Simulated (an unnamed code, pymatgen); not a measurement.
# An unknown phase: cell and symmetry from its lines

Radiation: Cu Kα (mean) X-rays, λ = 1.54184 Å. One phase. It contains K and Li.

Simulated with pymatgen: kinematic powder X-ray diffraction, neutral independent atoms without anomalous dispersion, Lorentz-polarisation factor of an unpolarised beam without monochromator; isotropic B of 1.11 Å² (K) and 1.28 Å² (Li). In this Laue class inequivalent planes fall at the same angle; a line is named by one strong member, which may differ between radiations. Listed are lines of intensity 1 or more between 0° and 60°.

```
2θ (°)      I
 8.722   34.8
17.496   48.8
24.377    4.1
24.907  100.0
26.374   29.5
26.928   88.8
28.357   31.3
31.879   26.1
33.913   21.4
38.406    3.7
40.831   21.2
42.574   26.0
43.545    3.2
44.695    5.5
45.976   19.8
46.359   16.7
49.955   10.7
50.779   21.2
51.099   11.0
51.946    4.3
54.157    4.2
54.293    1.0
55.508    3.9
57.265    7.6
```

Find the lattice, the cell and the symmetry.

A cell with hexagonal axes accounts for every line: 1/d² = 4(h² + hk + k²)/(3a²) + l²/c². Least squares over the listed lines gives 4/(3a²) = 0.073922 and 1/c² = 0.001081 Å⁻².

| 2θ (°) | 1/d² obs | hkl | 1/d² calc |
| --- | --- | --- | --- |
| 8.722 | 0.00973 | 003 | 0.00973 |
| 17.496 | 0.03892 | 006 | 0.03892 |
| 24.377 | 0.07500 | 101 | 0.07500 |
| 24.907 | 0.07825 | 012 | 0.07825 |
| 26.374 | 0.08757 | 009 | 0.08757 |
| 26.928 | 0.09122 | 104 | 0.09122 |
| 28.357 | 0.10095 | 015 | 0.10095 |
| 31.879 | 0.12690 | 107 | 0.12690 |
| 33.913 | 0.14312 | 018 | 0.14311 |
| 38.406 | 0.18203 | 1 0 10 | 0.18203 |
| 40.831 | 0.20474 | 0 1 11 | 0.20474 |
| 42.574 | 0.22176 | 110 | 0.22177 |
| 43.545 | 0.23150 | 113 | 0.23150 |
| 44.695 | 0.24325 | 0 0 15 | 0.24325 |

(The table shows the first 14 lines; the rest index alike.) Cell: a = 4.2470 Å, c = 30.4133 Å; volume 475.1 Å³.

All indices obey -h+k+l=3n, so the lattice is rhombohedrally centred (R). The space group sets no further condition on zones or rows. Absences alone leave R3, R-3, R32, R3m and R-3m; intensities must choose among them.

The lines alone don't give the cell's content. In the model, 3 formula units of K2Li fill the cell, 52.8 Å³ a site, density 0.89 g/cm³.

The structure behind the pattern is K₂Li in R-3m (no. 166):

```
site  atom  x  y       z
  6c     K  0  0  0.7685
  3a    Li  0  0       0
```

A made-up structure: cell and coordinates come from a PBEsol relaxation of a made-up starting structure.

What the underlying runs cost (K2Li), all on 4 threads of Arm Neoverse V1, shared host:

| program | run | level | atoms | k-mesh | cutoff | wall time |
| --- | --- | --- | --- | --- | --- | --- |
| pymatgen | X-ray powder pattern | – | – | – | – | 1.6 s |
| unnamed code | cell relaxation | PBEsol | 3 | 7×7×7 | 420 eV | 5.2 s |

[Logs are printed without paths, hosts, clocks, repeated set-up lines and the standing remarks that a program may print on its own settings, such as how far it seeks lower states.]

[A formula made up here can match a known compound.]
